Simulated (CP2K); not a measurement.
# Near-edge X-ray absorption of dimethyl ether by TDDFT, part 2 of 3

Aim: the absorption lines of gas-phase dimethyl ether (O K and C K edges), atom by atom, and how they depend on functional, basis and the core-level correction.

CP2K 2026.2; core excitations of dimethyl ether by linear-response TDDFT with core-valence separation.

So far. Step 2 (Relaxing the start structure): The optimisation converged. Bond lengths (Å): C1–O2 1.426, O2–C3 1.425, C–H 1.096 to 1.106. Step 4 (GW2X correction, O K edge): Against PBEh(45%) in aug-cc-pVDZ, the leading line moves by +5.00 eV, to 536.30 eV.

## Step 5: C K edge, PBEh(45%), aug-cc-pVDZ

Level of this step: core excitations by linear-response TDDFT with core-valence separation, all-electron GAPW, PBEh(45%) (CP2K).

One atom of each bonding pattern is excited: C1 (bonded to O and 3 H), counted 2 times.

File run.inp:

```
&GLOBAL
  PROJECT mol
  RUN_TYPE ENERGY
  PRINT_LEVEL LOW
  PREFERRED_DIAG_LIBRARY SCALAPACK
&END GLOBAL
&FORCE_EVAL
  &DFT
    BASIS_SET_FILE_NAME EMSL_BASIS_SETS
    POTENTIAL_FILE_NAME POTENTIAL
    AUTO_BASIS RI_XAS MEDIUM
    CHARGE 0
    &MGRID
      CUTOFF 300
      REL_CUTOFF 50
      NGRIDS 5
    &END MGRID
    &QS
      METHOD GAPW
    &END QS
    &POISSON
      PERIODIC NONE
      PSOLVER WAVELET
    &END POISSON
    &SCF
      SCF_GUESS RESTART
      EPS_SCF 1.0E-07
      MAX_SCF 60
    &END SCF
    &XC
      &XC_FUNCTIONAL
        &HYB_GGA_XC_PBEH
          _BETA 0.45
        &END HYB_GGA_XC_PBEH
      &END XC_FUNCTIONAL
      &HF
        FRACTION 0.45
        &MEMORY
          MAX_MEMORY 3000
        &END MEMORY
      &END HF
    &END XC
    &XAS_TDP
      &DONOR_STATES
        DEFINE_EXCITED BY_INDEX
        ATOM_LIST 1
        STATE_TYPES 1s
        N_SEARCH 3
        LOCALIZE
      &END DONOR_STATES
      TAMM_DANCOFF T
      N_EXCITED 30
      GRID C 150 200
      &KERNEL
        RI_REGION 3
        &XC_FUNCTIONAL
          &HYB_GGA_XC_PBEH
            _BETA 0.45
          &END HYB_GGA_XC_PBEH
        &END XC_FUNCTIONAL
        &EXACT_EXCHANGE
          FRACTION 0.45
        &END EXACT_EXCHANGE
      &END KERNEL
    &END XAS_TDP
    &LOCALIZE
    &END LOCALIZE
  &END DFT
  &SUBSYS
    &CELL
      ABC 13 13 13
      PERIODIC NONE
    &END CELL
    &TOPOLOGY
      &CENTER_COORDINATES
      &END CENTER_COORDINATES
    &END TOPOLOGY
    &COORD
      C     1.174084    0.058326   -0.096156
      O    -0.046281    0.239271   -0.810903
      C    -1.178903   -0.033479    0.009978
      H     1.288916   -0.985666    0.249613
      H     1.230298    0.727602    0.782353
      H     1.991019    0.301094   -0.785991
      H    -1.180267   -1.082121    0.361153
      H    -2.071268    0.142424   -0.602519
      H    -1.207598    0.632548    0.892471
    &END COORD
    &KIND C
      BASIS_SET aug-cc-pVDZ
      POTENTIAL ALL
    &END KIND
    &KIND O
      BASIS_SET aug-cc-pVDZ
      POTENTIAL ALL
    &END KIND
    &KIND H
      BASIS_SET aug-cc-pVDZ
      POTENTIAL ALL
    &END KIND
  &END SUBSYS
&END FORCE_EVAL
```

The run is started by

```bash
> OMP_NUM_THREADS=2 cp2k.psmp -i run.inp -o run.out
```

Numbers of over 12 decimals in the logs are rounded to 6 here.

Output:

```text
 [... SCF ...]
 Total energy:                                              -154.875414
 [...]
  # Start of calculations for donor state of type 1s for atom   1 of kind C
    The following localized MO(s) have been associated with the donor state(s)
    based on the overlap with the components of a minimal STO basis:
                                             Spin   MO index     overlap(sum)
                                                1          2          0.99443
    The next best overlap for spin 1 is 0.00000 for MO with index    1
    Mulliken population analysis retricted to the associated MO(s) yields:
                                                  Spin  MO index     charge
                                                     1         2      0.995
    Calculations done:
    First singlet XAS excitation energy (eV):                284.723671
  !===========================================================================!
  !     End of TDDFPT driven X-rays absorption spectroscopy calculations      !
  !===========================================================================!
 ENERGY| Total FORCE_EVAL ( QS ) energy [hartree]           -154.875414
```

The job ended after 13 s (2 threads of Arm Neoverse V1, shared host; peak memory 1.3 GiB).

123 basis functions. The leading line of an atom is its first one with 35 % of the strongest within 2.5 eV of its lowest line over the strength cut. The first lines with a strength over 0.0015, states within 0.01 eV together:

```
                             atom  energy (eV)  states  strength, one atom
C1 (bonded to O and 3 H), 2 alike       284.72       1              0.0211
                                        285.32       1              0.0099
                                        285.70       1              0.0209
                                        285.72       1              0.0228
                                        286.29       1              0.0047
                                        287.03       1              0.0040
                                        287.13       1              0.0038
```

On this uncorrected scale the thresholds (GW2X ionisation energy less its shift, from the run below) lie at C1 287.0 eV; lines above them are discretised continuum.

Broadened with Gaussians of full width 0.5 eV, alike atoms added (oscillator strength per eV; rows of zeros left out):

```
E (eV)    sum
284.25  0.007
284.50  0.045
284.75  0.079
285.00  0.047
285.25  0.055
285.50  0.125
285.75  0.166
286.00  0.074
286.25  0.024
286.50  0.012
286.75  0.011
287.00  0.029
287.25  0.036
287.50  0.041
287.75  0.052
288.00  0.107
288.25  0.148
288.50  0.088
288.75  0.032
289.00  0.015
289.25  0.013
289.50  0.005
289.75  0.004
290.00  0.016
290.25  0.023
290.50  0.013
290.75  0.023
291.00  0.035
291.25  0.019
291.50  0.004
291.75  0.001
292.00  0.009
292.25  0.020
292.50  0.012
292.75  0.011
293.00  0.041
293.25  0.053
293.50  0.018
293.75  0.003
294.00  0.009
294.25  0.026
294.50  0.026
294.75  0.025
```

## Step 6: GW2X correction, C K edge

Changed: GW2X switched on. The orbitals of the earlier run with this functional and basis are copied in, so most of the SCF is skipped.

Changes to run.inp since step 5:

```diff
@@ -64,2 +64,4 @@
       &END KERNEL
+      &GW2X
+      &END GW2X
     &END XAS_TDP
```

Output:

```text
 [... SCF ...]
 Total energy:                                              -154.875414
 [...]
  # Start of calculations for donor state of type 1s for atom   1 of kind C
    The following localized MO(s) have been associated with the donor state(s)
    based on the overlap with the components of a minimal STO basis:
                                             Spin   MO index     overlap(sum)
                                                1          2          0.99443
[...]
3                        0.007430
      Final GW2X shift for this donor MO (eV):   6.643859
    Calculations done:
    First singlet XAS excitation energy (eV):                291.367530
    Ionization potentials for XPS (GW2X):                    293.606793
  !===========================================================================!
  !     End of TDDFPT driven X-rays absorption spectroscopy calculations      !
  !===========================================================================!
 ENERGY| Total FORCE_EVAL ( QS ) energy [hartree]           -154.077470
```

The job ended after 14 s (2 threads; peak memory 1.3 GiB; 22 s of CPU time).

The closing ENERGY line (-154.077 Ha) differs from the SCF total energy (-154.875 Ha); it is printed after the GW2X step and isn't used here.

Against PBEh(45%) in aug-cc-pVDZ, the leading line moves by +6.65 eV, to 291.37 eV.

```
atom  GW2X shift (eV)  core ionisation energy (eV)  leading line (eV)  term value (eV)
  C1             6.64                       293.61             291.37             2.24
```

## Step 7: Another functional, O K edge

Changed: functional from PBEh(45%) to PBE0.

File run.inp:

```
&GLOBAL
  PROJECT mol
  RUN_TYPE ENERGY
  PRINT_LEVEL LOW
  PREFERRED_DIAG_LIBRARY SCALAPACK
&END GLOBAL
&FORCE_EVAL
  &DFT
    BASIS_SET_FILE_NAME EMSL_BASIS_SETS
    POTENTIAL_FILE_NAME POTENTIAL
    AUTO_BASIS RI_XAS MEDIUM
    CHARGE 0
    &MGRID
      CUTOFF 300
      REL_CUTOFF 50
      NGRIDS 5
    &END MGRID
    &QS
      METHOD GAPW
    &END QS
    &POISSON
      PERIODIC NONE
      PSOLVER WAVELET
    &END POISSON
    &SCF
      SCF_GUESS ATOMIC
      EPS_SCF 1.0E-07
      MAX_SCF 60
    &END SCF
    &XC
      &XC_FUNCTIONAL
        &HYB_GGA_XC_PBEH
        &END HYB_GGA_XC_PBEH
      &END XC_FUNCTIONAL
      &HF
        FRACTION 0.25
        &MEMORY
          MAX_MEMORY 3000
        &END MEMORY
      &END HF
    &END XC
    &XAS_TDP
      &DONOR_STATES
        DEFINE_EXCITED BY_INDEX
        ATOM_LIST 2
        STATE_TYPES 1s
        N_SEARCH 3
        LOCALIZE
      &END DONOR_STATES
      TAMM_DANCOFF T
      N_EXCITED 30
      GRID O 150 200
      &KERNEL
        RI_REGION 3
        &XC_FUNCTIONAL
          &HYB_GGA_XC_PBEH
          &END HYB_GGA_XC_PBEH
        &END XC_FUNCTIONAL
        &EXACT_EXCHANGE
          FRACTION 0.25
        &END EXACT_EXCHANGE
      &END KERNEL
    &END XAS_TDP
    &LOCALIZE
    &END LOCALIZE
  &END DFT
  &SUBSYS
    &CELL
      ABC 13 13 13
      PERIODIC NONE
    &END CELL
    &TOPOLOGY
      &CENTER_COORDINATES
      &END CENTER_COORDINATES
    &END TOPOLOGY
    &COORD
      C     1.174084    0.058326   -0.096156
      O    -0.046281    0.239271   -0.810903
      C    -1.178903   -0.033479    0.009978
      H     1.288916   -0.985666    0.249613
      H     1.230298    0.727602    0.782353
      H     1.991019    0.301094   -0.785991
      H    -1.180267   -1.082121    0.361153
      H    -2.071268    0.142424   -0.602519
      H    -1.207598    0.632548    0.892471
    &END COORD
    &KIND C
      BASIS_SET aug-cc-pVDZ
      POTENTIAL ALL
    &END KIND
    &KIND O
      BASIS_SET aug-cc-pVDZ
      POTENTIAL ALL
    &END KIND
    &KIND H
      BASIS_SET aug-cc-pVDZ
      POTENTIAL ALL
    &END KIND
  &END SUBSYS
&END FORCE_EVAL
```

Output:

```text
 [... SCF ...]
 Total energy:                                              -154.859893
 [...]
  # Start of calculations for donor state of type 1s for atom   2 of kind O
    The following localized MO(s) have been associated with the donor state(s)
    based on the overlap with the components of a minimal STO basis:
                                             Spin   MO index     overlap(sum)
                                                1          1          0.99672
    The next best overlap for spin 1 is 0.00000 for MO with index    1
    Mulliken population analysis retricted to the associated MO(s) yields:
                                                  Spin  MO index     charge
                                                     1         1      0.997
    Calculations done:
    First singlet XAS excitation energy (eV):                522.185896
  !===========================================================================!
  !     End of TDDFPT driven X-rays absorption spectroscopy calculations      !
  !===========================================================================!
 ENERGY| Total FORCE_EVAL ( QS ) energy [hartree]           -154.859893
```

Elapsed: 47 s, on 2 threads; peak memory 1.4 GiB.

Against PBEh(45%) in aug-cc-pVDZ, the leading line moves by -8.51 eV, to 522.79 eV; the strength of O2's goes from 0.0138 to 0.0054, so the two may not be the same state. The next line of O2 over the strength cut lies 0.03 eV higher, against 0.17.

## Step 8: Another basis, O K edge

Changed: basis from aug-cc-pVDZ to 6-31G*.

File run.inp:

```
&GLOBAL
  PROJECT mol
  RUN_TYPE ENERGY
  PRINT_LEVEL LOW
  PREFERRED_DIAG_LIBRARY SCALAPACK
&END GLOBAL
&FORCE_EVAL
  &DFT
    BASIS_SET_FILE_NAME EMSL_BASIS_SETS
    POTENTIAL_FILE_NAME POTENTIAL
    AUTO_BASIS RI_XAS MEDIUM
    CHARGE 0
    &MGRID
      CUTOFF 300
      REL_CUTOFF 50
      NGRIDS 5
    &END MGRID
    &QS
      METHOD GAPW
    &END QS
    &POISSON
      PERIODIC NONE
      PSOLVER WAVELET
    &END POISSON
    &SCF
      SCF_GUESS ATOMIC
      EPS_SCF 1.0E-07
      MAX_SCF 60
    &END SCF
    &XC
      &XC_FUNCTIONAL
        &HYB_GGA_XC_PBEH
          _BETA 0.45
        &END HYB_GGA_XC_PBEH
      &END XC_FUNCTIONAL
      &HF
        FRACTION 0.45
        &MEMORY
          MAX_MEMORY 3000
        &END MEMORY
      &END HF
    &END XC
    &XAS_TDP
      &DONOR_STATES
        DEFINE_EXCITED BY_INDEX
        ATOM_LIST 2
        STATE_TYPES 1s
        N_SEARCH 3
        LOCALIZE
      &END DONOR_STATES
      TAMM_DANCOFF T
      N_EXCITED 30
      GRID O 150 200
      &KERNEL
        RI_REGION 3
        &XC_FUNCTIONAL
          &HYB_GGA_XC_PBEH
            _BETA 0.45
          &END HYB_GGA_XC_PBEH
        &END XC_FUNCTIONAL
        &EXACT_EXCHANGE
          FRACTION 0.45
        &END EXACT_EXCHANGE
      &END KERNEL
    &END XAS_TDP
    &LOCALIZE
    &END LOCALIZE
  &END DFT
  &SUBSYS
    &CELL
      ABC 13 13 13
      PERIODIC NONE
    &END CELL
    &TOPOLOGY
      &CENTER_COORDINATES
      &END CENTER_COORDINATES
    &END TOPOLOGY
    &COORD
      C     1.174084    0.058326   -0.096156
      O    -0.046281    0.239271   -0.810903
      C    -1.178903   -0.033479    0.009978
      H     1.288916   -0.985666    0.249613
      H     1.230298    0.727602    0.782353
      H     1.991019    0.301094   -0.785991
      H    -1.180267   -1.082121    0.361153
      H    -2.071268    0.142424   -0.602519
      H    -1.207598    0.632548    0.892471
    &END COORD
    &KIND C
      BASIS_SET 6-31G*
      POTENTIAL ALL
    &END KIND
    &KIND O
      BASIS_SET 6-31G*
      POTENTIAL ALL
    &END KIND
    &KIND H
      BASIS_SET 6-31G*
      POTENTIAL ALL
    &END KIND
  &END SUBSYS
&END FORCE_EVAL
```

Output:

```text
 [... SCF ...]
 Total energy:                                              -154.849771
 [...]
  # Start of calculations for donor state of type 1s for atom   2 of kind O
    The following localized MO(s) have been associated with the donor state(s)
    based on the overlap with the components of a minimal STO basis:
                                             Spin   MO index     overlap(sum)
                                                1          1          0.99877
    The next best overlap for spin 1 is 0.00000 for MO with index    1
    Mulliken population analysis retricted to the associated MO(s) yields:
                                                  Spin  MO index     charge
                                                     1         1      0.999
    Calculations done:
    First singlet XAS excitation energy (eV):                531.686040
  !===========================================================================!
  !     End of TDDFPT driven X-rays absorption spectroscopy calculations      !
  !===========================================================================!
 ENERGY| Total FORCE_EVAL ( QS ) energy [hartree]           -154.849771
```

Elapsed: 30 s, on 2 threads; peak memory 1.1 GiB.

Against PBEh(45%) in aug-cc-pVDZ, the leading line moves by +0.39 eV, to 531.69 eV; the strength of O2's goes from 0.0138 to 0.0232. The next line of O2 over the strength cut lies 1.21 eV higher, against 0.17.

```
              atom  energy (eV)  states  strength, one atom
O2 (bonded to 2 C)       531.69       1              0.0232
                         532.90       1              0.0564
                         533.82       1              0.0045
                         535.00       1              0.0086
```

(Continued in part 3 of 3.)

[Banner, clock and machine lines of the logs are left out without a mark of their own.]

[Logs are printed without paths, hosts, clocks, repeated set-up lines and the standing remarks that a program may print on its own settings, such as how far it seeks lower states.]

[Hosts, paths, dates, database ids (printed as entryN), source tags and the programs' standing remarks are cut or masked in the printed files.]
